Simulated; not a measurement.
## BMoPt in the AlB2 type: lattice stability ahead of a resistivity run

The plan: relax BMoPt in the AlB2 type, check its phonons, and, if the lattice is stable, compute its Eliashberg function and ρ(T).

Program: an electronic-structure code. Level of theory: DFT LDA, scalar-relativistic, plane waves, PAW; PAW set soft_1. Results are calculated unless marked as measured.

The structure was built from a prototype and need not be the compound's stable phase.

## 1. Set-up

Symmetry: P-6m2, No. 187, hexagonal system. The conventional cell has a = 3.461 Å, b = 3.461 Å, c = 3.634 Å, α = 90.00°, β = 90.00°, γ = 120.00°. Mo has 6 Pt at 2.70 Å and 6 B at 2.70 Å nearest. Nearest to B lie 3 Pt at 2.00 Å and 6 Mo at 2.70 Å. Nearest to Pt lie 3 B at 2.00 Å and 6 Mo at 2.70 Å. Farther neighbours are not listed.

## 2. Rough relaxation

Large forces or a large pressure at the start call for a first relaxation with loose thresholds.

The input, input.yaml:

```yaml
crystal:
  lattice:
    - [3.46065, 0.0, 0.0]
    - [-1.73032, 2.99701, 0.0]
    - [0.0, 0.0, 3.63368]
  atoms:
    - { symbol: Mo, position: [0.0, 0.0, 0.0] }
    - { symbol: B, position: [0.33333333, 0.66666667, 0.5] }
    - { symbol: Pt, position: [0.66666667, 0.33333333, 0.5] }
kpoints:
  mp_grid: { grid: [6, 6, 6] }
hamiltonian:
  xc: lda
  pseudopotentials: { kind: paw, paw: { folder: soft_1 }, xc_functional: pbe }
scf:
  occupations: { method: gaussian, width: 0.1 }
output:
  forces: true
  stress: true
  eigenvalues: true
relax:
  adjacent_minimum: "off"
  f_tol: 0.05
  max_steps: 80
  cell: { stress_tol: 0.5 }
```

On the command line:

```bash
$ dft run input.yaml --threads 4 --pin off --max-ram 12288MiB --backend cpu --events-out ev --progress --plain --runs-dir out
```

Numbers of over 12 decimals in the logs are rounded to 6 here.

Output:

```text
The last accepted step is kept in <dir> (removed where the run ends without a failure and the disk answers)
Engine: dft, aarch64-unknown-linux-gnu
Pseudopotentials: kind: paw
Pseudopotential: Mo, paw, valence charge 14, recommended cutoff 420 eV (normal), soft_1/Mo.paw
Pseudopotential: B, paw, valence charge 3, recommended cutoff 420 eV (normal), soft_1/B.paw
Pseudopotential: Pt, paw, valence charge 18, recommended cutoff 420 eV (normal), soft_1/Pt.paw
Functional definition: SPW92
  exchange = slater_x
  correlation = pw_c
Crystal: 3 atoms, lattice volume = 37.687 Å³
Basis set: ecut = 420 eV, 727 PW (Γ)
Bands: 22, of which v1, the nominal top of the filled ones, is band 18 counted from 1 (17 counted from 0)
Symmetry: 12 space group operations
Space group: P-6m2 (ITA 187), of the structure as read, at distance tolerance 3.4e-5 Å
k-points: 28 of 216 (time reversal used)
Non-local potential: Mo, projectors of the file, l = 0: 3, l = 1: 2, l = 2: 2, l = 3: 1
Non-local potential: B, projectors of the file, l = 0: 2, l = 1: 2, l = 2: 1
Non-local potential: Pt, projectors of the file, l = 0: 3, l = 1: 2, l = 2: 2, l = 3: 1
PAW form: soft (Blöchl's): semilocal exchange-correlation on the pseudo side does not see the compensation charge
PAW frozen core: Mo, regenerated for the run's functional, and the local potential with it (the file was generated under x = pbe(κ = 0.804, μ = 0.219515), c = pbe(β = 0.066725))
PAW frozen core: B, regenerated for the run's functional, and the local potential with it (the file was generated under x = pbe(κ = 0.804, μ = 0.219515), c = pbe(β = 0.066725))
PAW frozen core: Pt, regenerated for the run's functional, and the local potential with it (the file was generated under x = pbe(κ = 0.804, μ = 0.219515), c = pbe(β = 0.066725))
PAW one-centre angular grid: Mo, 590 points (default); XC on 64 Gauss nodes
PAW one-centre angular grid: B, 110 points (default); XC on 64 Gauss nodes
PAW one-centre angular grid: Pt, 590 points (default); XC on 64 Gauss nodes
Initial density: superposition of atomic densities (chi_scale 0.1, normalization cell, long waves kept (reshape's long-wave potential 0.00 eV rms))
Initial wavefunctions: pseudopotential atomic-orbital guess
Functional: x = slater, c = lda
SCF iter   1: F=—  HF=-17241.500462 eV  |F-HF|=—  |Δ(HF+E_count)|=         —  Δρ=1.49e-1  dr2=1.15e1  ethr=3.10e-3  ⟨swp⟩=4.3  Hψ=2333  notcnv=0
preconditioner: auto → none  [metal: Δε(μ)=0.010 eV  Ē_g=7.666 eV  σ=0.100 eV  W_gap=0.06  n_scr=8 (ndim 8)  ℏωp=26.4 eV  f_vac=0.000  D(μ)=3.82/eV (n_scr^D=58)  sad-step TF]
SCF iter   2: F=—  HF=-17239.678358 eV  |F-HF|=—  |Δ(HF+E_count)|=    1.82e0  Δρ=9.31e-2  dr2=5.09e0  ethr=3.10e-3  ⟨swp⟩=2.1  Hψ=1158  notcnv=0  defer=3
SCF iter   3: F=—  HF=-17238.442594 eV  |F-HF|=—  |Δ(HF+E_count)|=    1.24e0  Δρ=9.57e-3  dr2=3.34e-2  ethr=3.10e-3  ⟨swp⟩=3.0  Hψ=1101  notcnv=0  defer=3
SCF iter   4: F=—  HF=-17238.436676 eV  |F-HF|=—  |Δ(HF+E_count)|=   5.92e-3  Δρ=2.34e-3  dr2=1.09e-3  ethr=9.54e-5  ⟨swp⟩=2.2  Hψ=1170  notcnv=0  defer=3
SCF iter   5: F=—  HF=-17238.436900 eV  |F-HF|=—  |Δ(HF+E_count)|=   2.24e-4  Δρ=6.50e-4  dr2=1.93e-4  ethr=3.12e-6  ⟨swp⟩=2.0  Hψ=964  notcnv=0  defer=3
SCF iter   6: F=—  HF=-17238.436855 eV  |F-HF|=—  |Δ(HF+E_count)|=   4.58e-5  Δρ=1.38e-4  dr2=9.83e-6  ethr=5.52e-7  ⟨swp⟩=2.6  Hψ=971  notcnv=0  defer=3
SCF iter   7: F=—  HF=-17238.436849 eV  |F-HF|=—  |Δ(HF+E_count)|=   5.08e-6  Δρ=3.06e-5  dr2=2.18e-7  ethr=2.81e-8  ⟨swp⟩=2.6  Hψ=960  notcnv=0  defer=3
SCF iter   8: F=-17238.436849 eV  HF=-17238.436849 eV  |F-HF|=2.92e-9  |Δ(HF+E_count)|=   5.43e-9  Δρ=4.80e-6  dr2=5.11e-9  ethr=2.86e-10  ⟨swp⟩=4.6  Hψ=2060  notcnv=0
SCF 1 converged in 8 iterations: F = -17238.436849 eV  dr2 = 5.11e-9
  greatest PAW one-centre occupation: 1.000 electrons in one spin orbital (limit 2), on the Pt atom at site 2 (counted from 0), in its partial waves of l = 0
relax step   1: F+E_penalty+E_count = -17238.43684947 eV  Δ(F+E_penalty+E_count) = +0.000e0 eV  max|allowed force component| = 1.974e-16 eV/Å  Δτ_max = 0.0000 Å  P = +8.453 GPa  Ω = 37.687 Å³  (8 SCF iters, dr2 threshold 1.00e-7 eV, accepted)
Crystal: 3 atoms, lattice volume = 38.982 Å³
Basis set: ecut = 420 eV, 763 PW (Γ)
Initial density: handed on by an earlier stage of this run
Initial wavefunctions: those handed on with the density
iter 1 solved again at ethr=9.68e-5 eV; its pass at ethr=3.10e-3 eV (dr2=3.39e-2 eV) is discarded
SCF iter   1: F=—  HF=-17238.495463 eV  |F-HF|=—  |Δ(HF+E_count)|=         —  Δρ=7.82e-3  dr2=3.40e-2  ethr=9.68e-5  ⟨swp⟩=1.0  Hψ=3565  notcnv=0
preconditioner: auto → none  [metal: Δε(μ)=0.040 eV  Ē_g=7.043 eV  σ=0.100 eV  W_gap=0.22  n_scr=8 (ndim 8)  ℏωp=25.9 eV  f_vac=0.000  D(μ)=3.63/eV (n_scr^D=52)]
SCF iter   2: F=—  HF=-17238.487065 eV  |F-HF|=—  |Δ(HF+E_count)|=   8.40e-3  Δρ=2.60e-3  dr2=2.57e-3  ethr=9.68e-5  ⟨swp⟩=2.0  Hψ=823  notcnv=0
SCF iter   3: F=—  HF=-17238.486383 eV  |F-HF|=—  |Δ(HF+E_count)|=   6.81e-4  Δρ=5.00e-4  dr2=5.78e-5  ethr=7.34e-6  ⟨swp⟩=2.0  Hψ=836  notcnv=0
SCF iter   4: F=—  HF=-17238.486384 eV  |F-HF|=—  |Δ(HF+E_count)|=   5.06e-7  Δρ=1.05e-4  dr2=2.76e-6  ethr=1.65e-7  ⟨swp⟩=2.0  Hψ=866  notcnv=0
iter 5 did not close the SCF: its close was put off for the readings that it lacked (scf_convergence_deferred on its scf_iter line)
SCF iter   5: F=-17238.486384 eV  HF=-17238.486384 eV  |F-HF|=5.58e-8  |Δ(HF+E_count)|=   7.13e-8  Δρ=1.69e-5  dr2=8.63e-8  ethr=7.89e-9  ⟨swp⟩=2.8  Hψ=1120  notcnv=0
SCF iter   6: F=-17238.486384 eV  HF=-17238.486384 eV  |F-HF|=3.24e-9  |Δ(HF+E_count)|=   1.29e-8  Δρ=4.12e-6  dr2=5.00e-9  ethr=2.47e-10  ⟨swp⟩=2.0  Hψ=2112  notcnv=0
SCF 2 converged in 6 iterations: F = -17238.486384 eV  dr2 = 5.00e-9
relax step   2: F+E_penalty+E_count = -17238.48638372 eV  Δ(F+E_penalty+E_count) = -4.953e-2 eV  max|allowed force component| = 1.110e-16 eV/Å  Δτ_max = 0.0000 Å  P = -2.279 GPa  Ω = 38.982 Å³  energy of the carried Pulay correction = -6.199e-4 eV  (6 SCF iters, dr2 threshold 3.00e-7 eV, accepted)
Crystal: 3 atoms, lattice volume = 38.789 Å³
Basis set: ecut = 420 eV, 761 PW (Γ)
iter 1 solved again at ethr=1.35e-5 eV; its pass at ethr=3.10e-3 eV (dr2=4.71e-3 eV) is discarded
SCF iter   1: F=—  HF=-17238.536290 eV  |F-HF|=—  |Δ(HF+E_count)|=         —  Δρ=3.96e-3  dr2=4.66e-3  ethr=1.35e-5  ⟨swp⟩=2.1  Hψ=3385  notcnv=0
preconditioner: auto → none  [metal: Δε(μ)=0.023 eV  Ē_g=6.996 eV  σ=0.100 eV  W_gap=0.13  n_scr=8 (ndim 8)  ℏωp=26.0 eV  f_vac=0.000  D(μ)=3.67/eV (n_scr^D=58)]
SCF iter   2: F=—  HF=-17238.535216 eV  |F-HF|=—  |Δ(HF+E_count)|=   1.07e-3  Δρ=1.73e-3  dr2=5.25e-4  ethr=1.33e-5  ⟨swp⟩=2.2  Hψ=791  notcnv=0
SCF iter   3: F=—  HF=-17238.535124 eV  |F-HF|=—  |Δ(HF+E_count)|=   9.17e-5  Δρ=3.60e-4  dr2=2.16e-5  ethr=1.50e-6  ⟨swp⟩=2.1  Hψ=788  notcnv=0
SCF iter   4: F=—  HF=-17238.535127 eV  |F-HF|=—  |Δ(HF+E_count)|=   2.19e-6  Δρ=7.42e-5  dr2=1.15e-6  ethr=6.17e-8  ⟨swp⟩=2.1  Hψ=897  notcnv=0
iter 5 did not close the SCF: its close was put off for the readings that it lacked (scf_convergence_deferred on its scf_iter line)
SCF iter   5: F=-17238.535127 eV  HF=-17238.535127 eV  |F-HF|=4.58e-9  |Δ(HF+E_count)|=   1.61e-7  Δρ=1.07e-5  dr2=1.60e-8  ethr=3.27e-9  ⟨swp⟩=2.4  Hψ=911  notcnv=0
SCF iter   6: F=-17238.535127 eV  HF=-17238.535127 eV  |F-HF|=1.09e-11  |Δ(HF+E_count)|=  1.16e-10  Δρ=1.91e-6  dr2=3.97e-10  ethr=4.57e-11  ⟨swp⟩=1.5  Hψ=1846  notcnv=0
SCF 3 converged in 6 iterations: F = -17238.535127 eV  dr2 = 3.97e-10
relax step   3: F+E_penalty+E_count = -17238.53512652 eV  Δ(F+E_penalty+E_count) = -4.874e-2 eV  max|allowed force component| = 8.635e-17 eV/Å  Δτ_max = 0.0000 Å  P = -2.526 GPa  Ω = 38.789 Å³  energy of the carried Pulay correction = -5.687e-4 eV  (6 SCF iters, dr2 threshold 3.00e-7 eV, accepted)
[...]
relax step   4: F+E_penalty+E_count = -17238.62498468 eV  Δ(F+E_penalty+E_count) = -8.986e-2 eV  max|allowed force component| = 4.934e-17 eV/Å  Δτ_max = 0.0000 Å  P = -0.550 GPa  Ω = 38.086 Å³  energy of the carried Pulay correction = -3.086e-4 eV  (6 SCF iters, dr2 threshold 3.00e-7 eV, accepted)
[...]
relax step   5: F+E_penalty+E_count = -17238.69672979 eV  Δ(F+E_penalty+E_count) = -7.175e-2 eV  max|allowed force component| = 9.252e-17 eV/Å  Δτ_max = 0.0000 Å  P = -2.201 GPa  Ω = 37.911 Å³  energy of the carried Pulay correction = -2.760e-4 eV  (6 SCF iters, dr2 threshold 3.00e-7 eV, accepted)
[...]
relax step   6: F+E_penalty+E_count = -17238.72218794 eV  Δ(F+E_penalty+E_count) = -2.546e-2 eV  max|allowed force component| = 1.480e-16 eV/Å  Δτ_max = 0.0000 Å  P = +1.258 GPa  Ω = 37.059 Å³  energy of the carried Pulay correction = +6.638e-5 eV  (6 SCF iters, dr2 threshold 3.00e-7 eV, accepted)
[...]
relax step   7: F+E_penalty+E_count = -17238.72543556 eV  Δ(F+E_penalty+E_count) = -3.248e-3 eV  max|allowed force component| = 3.454e-16 eV/Å  Δτ_max = 0.0000 Å  P = +0.027 GPa  Ω = 37.256 Å³  energy of the carried Pulay correction = -1.950e-5 eV  (6 SCF iters, dr2 threshold 3.00e-7 eV, accepted)
[...]
relax step   8: F+E_penalty+E_count = -17238.72626430 eV  Δ(F+E_penalty+E_count) = -8.287e-4 eV  max|allowed force component| = 1.079e-16 eV/Å  Δτ_max = 0.0000 Å  P = -0.457 GPa  Ω = 37.426 Å³  energy of the carried Pulay correction = -8.291e-5 eV  (6 SCF iters, dr2 threshold 3.00e-7 eV, accepted)
[...]
relax step   9: F+E_penalty+E_count = -17238.72701013 eV  Δ(F+E_penalty+E_count) = -7.458e-4 eV  max|allowed force component| = 1.326e-16 eV/Å  Δτ_max = 0.0000 Å  P = -0.021 GPa  Ω = 37.325 Å³  energy of the carried Pulay correction = -4.211e-5 eV  (6 SCF iters, dr2 threshold 3.00e-7 eV, accepted)
Initial wavefunctions: pseudopotential atomic-orbital guess (no wavefunctions were taken with the density)
iter 1 solved again at ethr=8.38e-8 eV; its pass at ethr=3.10e-3 eV (dr2=2.93e-5 eV) is discarded
SCF iter   1: F=—  HF=-17238.729749 eV  |F-HF|=—  |Δ(HF+E_count)|=         —  Δρ=1.25e-3  dr2=1.55e-5  ethr=8.38e-8  ⟨swp⟩=3.0  Hψ=4010  notcnv=0
preconditioner: auto → none  [insulator: Δε(μ)=0.231 eV  Ē_g=7.128 eV  σ=0.100 eV  W_gap=0.84  n_scr=8 (ndim 8)  ℏωp=26.5 eV  f_vac=0.000  D(μ)=0.61/eV (n_scr^D=0)  ε∞_Penn≈14.8]
SCF iter   2: F=—  HF=-17238.729878 eV  |F-HF|=—  |Δ(HF+E_count)|=   1.30e-4  Δρ=6.26e-4  dr2=3.79e-6  ethr=4.44e-8  ⟨swp⟩=1.0  Hψ=616  notcnv=0
SCF iter   3: F=—  HF=-17238.729921 eV  |F-HF|=—  |Δ(HF+E_count)|=   4.26e-5  Δρ=8.77e-6  dr2=1.40e-8  ethr=1.08e-8  ⟨swp⟩=1.0  Hψ=616  notcnv=0
SCF iter   4: F=—  HF=-17238.729928 eV  |F-HF|=—  |Δ(HF+E_count)|=   6.83e-6  Δρ=1.80e-6  dr2=6.02e-10  ethr=4.01e-11  ⟨swp⟩=2.0  Hψ=992  notcnv=0
iter 5 did not close the SCF: its close was put off for the readings that it lacked (scf_convergence_deferred on its scf_iter line)
SCF iter   5: F=-17238.729928 eV  HF=-17238.729928 eV  |F-HF|=0.00e0  |Δ(HF+E_count)|=  7.28e-11  Δρ=3.03e-7  dr2=1.16e-11  ethr=1.72e-12  ⟨swp⟩=2.4  Hψ=999  notcnv=0
SCF iter   6: F=-17238.729928 eV  HF=-17238.729928 eV  |F-HF|=7.28e-12  |Δ(HF+E_count)|=    0.00e0  Δρ=4.73e-8  dr2=2.80e-13  ethr=1.00e-12  ⟨swp⟩=1.3  Hψ=1376  notcnv=0
SCF 10 converged in 6 iterations: F = -17238.729928 eV  dr2 = 2.80e-13
relax step  10: F+E_penalty+E_count = -17238.72992784 eV  Δ(F+E_penalty+E_count) = -2.918e-3 eV  max|allowed force component| = 1.357e-16 eV/Å  Δτ_max = 0.0000 Å  P = +0.077 GPa  Ω = 37.325 Å³  stress off target by 1.09e-1 GPa  SCF on the basis re-selected at this cell (its energy is not comparable with the rows above)  (6 SCF iters)
basis re-selected at this cell: Δ(F+E_penalty+E_count) = -2.918e-3 eV, ΔP = +0.098 GPa vs the last step (what re-selecting the basis moved, of the pressure what is left beyond the Pulay correction that the steps carried, after the strain that the cell walked since its last selection, with what the two solves' SCF thresholds leave and, on support functions, any second-order correction that the steps lacked; it is no measure of the basis error at this ecutwfc). The dense FFT grid was sized anew with the basis: this SCF ran on 25×25×24 points, the steps before it on 24×24×25, so part of this shift can come from that change (see relax.cell in the input reference). [rest of the remark cut]
SCF converged after 6 iterations
Free energy (F): -17238.729928 eV
Harris-Foulkes:  -17238.729928 eV  (|F-HF|=7.28e-12)
Internal energy: -17238.726855 eV  (E = F + TS)
E sigma→0 (E₀):  -17238.728391 eV
Entropy (-TS):   -0.003073 eV (-1.024 meV/atom)
Fermi energy:    20.391385 eV
--- Per-component energies (eV) ---
  E_band       = -230.666486
  E_kinetic    = 1067.777467
  E_local      = -2603.652639  (includes V_loc(G=0)·N_el)
  E_nonlocal   = 372.876169
  E_hartree    = 976.940490
  E_xc         = -439.977015
  E_vxc        = -530.440893  (∫ρ·V_xc dr)
  E_paw        = -12379.190760  (= ΣΔE_a)
  E_vpaw       = -491.108685  (= ΣTr[D̂ρ^β])
  E_aug_tail   = 0.001112  (compensation charges beyond the density's cutoff)
  E_ewald      = -4234.484236
  E_core_change = 0.982558  (= ΣΔE_core)
  E_smearing   = -0.003073  (= −TS)
  E_closure    = -0.000000  (closes the sum)
  Σ components = -17238.729928   (vs F -17238.729928, Δ=0.00e0)
--- Forces (eV/Å), atoms counted from 1 ---
  atom   1  Mo     0.00000000    -0.00000000     0.00000000
  atom   2  B      0.00000000     0.00000000     0.00000000
  atom   3  Pt    -0.00000000     0.00000000     0.00000000
  max |Σ_I F_I| component: 2.59e-16 eV/Å
--- Stress (GPa, compression-positive) ---
        0.108550       0.000000       0.000000
        0.000000       0.108550       0.000000
        0.000000       0.000000       0.014577
  P = ⅓ Tr σ = 0.0772 GPa (0.772 kbar)
--- Band table (eV; the first three rows and the last of 28) ---
  k-point 0: bands = [... 14 lower, 18.4147, 18.4147, 18.8822, 21.4443, 21.4443, 22.0684, 25.7372, 26.9072]
  k-point 1: bands = [... 14 lower, 18.7263, 18.7263, 19.3404, 21.1607, 21.8496, 21.8496, 25.6008, 26.5288]
  k-point 2: bands = [... 14 lower, 19.1622, 19.8810, 19.8810, 21.6797, 22.1786, 22.1786, 25.2169, 25.5475]
  k-point 27: bands = [... 14 lower, 17.8998, 18.3702, 18.5148, 18.6554, 22.1037, 23.8733, 24.4530, 24.5696]
--- Relaxed structure (9 steps of the walk, 9 accepted, 1 SCFs on fresh bases) ---
  F+E_penalty+E_count = -17238.72992784 eV   max|allowed force component| = 1.357e-16 eV/Å   (the final SCF, on the basis selected at the relaxed cell)
  cell:  # Å, volume = 37.3252 Å³
    - [3.728306, -3.110021100506021e-6, 0.0]
    - [-1.864150, 3.228809, 0.0]
    - [0.0, 0.0, 3.100616]
  atoms:
    - { symbol: Mo, position: [0, 0, 0.0] }
    - { symbol: B, position: [0.333333, 0.666667, 0.5] }
    - { symbol: Pt, position: [0.666667, 0.333333, 0.5] }
```

Elapsed: 7.8 s, on 4 threads of Arm Neoverse V1, shared host; peak memory 0.35 GiB; 27 s of CPU time.

Step by step:

```
step  energy less that of the first step (eV)  largest force component (eV/Å)  pressure (GPa)  volume (Å³)
   1                                   0.0000                          0.0000            8.45        37.69
   2                                  -0.0495                          0.0000           -2.28        38.98
   3                                  -0.0983                          0.0000           -2.53        38.79
   4                                  -0.1881                          0.0000           -0.55        38.09
   5                                  -0.2599                          0.0000           -2.20        37.91
   6                                  -0.2853                          0.0000            1.26        37.06
   7                                  -0.2886                          0.0000            0.03        37.26
   8                                  -0.2894                          0.0000           -0.46        37.43
   9                                  -0.2902                          0.0000           -0.02        37.33
 10*                                  -0.2931                          0.0000            0.08        37.33
```

Relaxation steps marked * repeat the geometry before them on a plane-wave basis chosen anew for their cell, so energy and pressure can jump there.

Forces are held to the 12 operations that the run works with; a distortion that breaks them can't arise in this run.

```
     cell as run  before  after   change
           a (Å)   3.461  3.728   +7.7 %
           b (Å)   3.461  3.728   +7.7 %
           c (Å)   3.634  3.101  -14.7 %
volume (Å³/atom)   12.56  12.44   -1.0 %
```

Final coordinates:

```xyz
3
Lattice="3.7283 0.0000 0.0000 -1.8642 3.2288 0.0000 0.0000 0.0000 3.1006" Properties=species:S:1:pos:R:3 pbc="T T T"
Mo    0.0000    0.0000    0.0000
B     0.0000    2.1525    1.5503
Pt    1.8642    1.0763    1.5503
```

Numbers from this step:

```
pressure          : 0.07723 GPa
volume per atom   : 12.44 Å³/atom
metallic on mesh  : yes
gap on the k-mesh : 0 eV
```

The largest force is now zero by symmetry and the largest stress component 0.11 GPa.

## 3. Relaxing cell and atoms

Lattice constant and positions set the bands and the force constants, so the cell is relaxed first.

input.yaml, the sections that differ from step 2:

```yaml
crystal:
  lattice:
    - [3.7283062417, -3.11e-06, 0.0]
    - [-1.8641504275, 3.2288094734, 0.0]
    - [0.0, 0.0, 3.1006157303]
  atoms:
    - { symbol: Mo, position: [0.0, 0.0, 0.0] }
    - { symbol: B, position: [0.3333333333, 0.6666666667, 0.5] }
    - { symbol: Pt, position: [0.6666666667, 0.3333333333, 0.5] }
kpoints:
  mp_grid: { grid: [9, 9, 10] }
relax:
  adjacent_minimum: "off"
  f_tol: 0.005
  max_steps: 80
  cell: { stress_tol: 0.05 }
# hamiltonian, scf, output: as in step 2
```

Output:

```text
[the first part of the log is left out]
  E_paw        = -12379.207408  (= ΣΔE_a)
  E_vpaw       = -491.133780  (= ΣTr[D̂ρ^β])
  E_aug_tail   = 0.001150  (compensation charges beyond the density's cutoff)
  E_ewald      = -4235.209604
  E_core_change = 0.982558  (= ΣΔE_core)
  E_smearing   = -0.009548  (= −TS)
  E_closure    = 0.000000  (closes the sum)
  Σ components = -17238.715259   (vs F -17238.715259, Δ=0.00e0)
[...]
--- Stress (GPa, compression-positive) ---
        0.005199      -0.000000       0.000000
       -0.000000       0.005199       0.000000
        0.000000       0.000000      -0.027406
  P = ⅓ Tr σ = -0.0057 GPa (-0.057 kbar)
--- Band table (eV; the first three rows and the last of 72) ---
[...]
--- Relaxed structure (5 steps of the walk, 4 accepted, 1 SCFs on fresh bases) ---
[...]
cell:  # Å, volume = 37.2705 Å³
    - [3.753048, -3.1306447544040924e-6, 0.0]
    - [-1.876521, 3.250236, 0.0]
    - [0.0, 0.0, 3.055388]
  atoms:
    - { symbol: Mo, position: [0, 0, 0.0] }
    - { symbol: B, position: [0.333333, 0.666667, 0.500000] }
    - { symbol: Pt, position: [0.666667, 0.333333, 0.500000] }
```

Run time: 11 s. Hardware: 4 threads; peak memory 0.41 GiB.

The steps of the relaxation:

```
step  energy less that of the first step (eV)  largest force component (eV/Å)  pressure (GPa)  volume (Å³)
   1                                   0.0000                          0.0000            0.43        37.33
   2                                  -0.0031                          0.0000            0.70        37.22
   3                                  -0.0028                          0.0000           -1.48        37.44
   4                                  -0.0037                          0.0000            0.06        37.28
   5                                  -0.0038                          0.0000           -0.01        37.27
   6                                  -0.0038                          0.0000           -0.01        37.27
```

The log counts 1 steps on a newly chosen plane-wave basis, not all of them marked here; energy and pressure can jump at such steps. Relaxation step 3 was tried and not accepted.

```
conventional cell, symmetrised  before  after  change
                         a (Å)   3.728  3.753  +0.7 %
                         b (Å)   3.728  3.753  +0.7 %
                         c (Å)   3.101  3.055  -1.5 %
              volume (Å³/atom)   12.44  12.42  -0.1 %
```

Final coordinates:

```xyz
3
Lattice="3.7530 0.0000 0.0000 -1.8765 3.2502 0.0000 0.0000 0.0000 3.0554" Properties=species:S:1:pos:R:3 pbc="T T T"
Mo    0.0000    0.0000    0.0000
B     0.0000    2.1668    1.5277
Pt    1.8765    1.0834    1.5277
```

This step gave:

- pressure: -0.005669 GPa
- volume per atom: 12.42 Å³/atom

The largest force is now zero by symmetry and the largest stress component 0.027 GPa.

[end of part 1 of 3]

[Logs are printed without paths, hosts, clocks, repeated set-up lines and the standing remarks that a program may print on its own settings, such as how far it seeks lower states.]

[Hosts, paths, dates, database ids (printed as entryN), source tags and the programs' standing remarks are cut or masked in the printed files.]
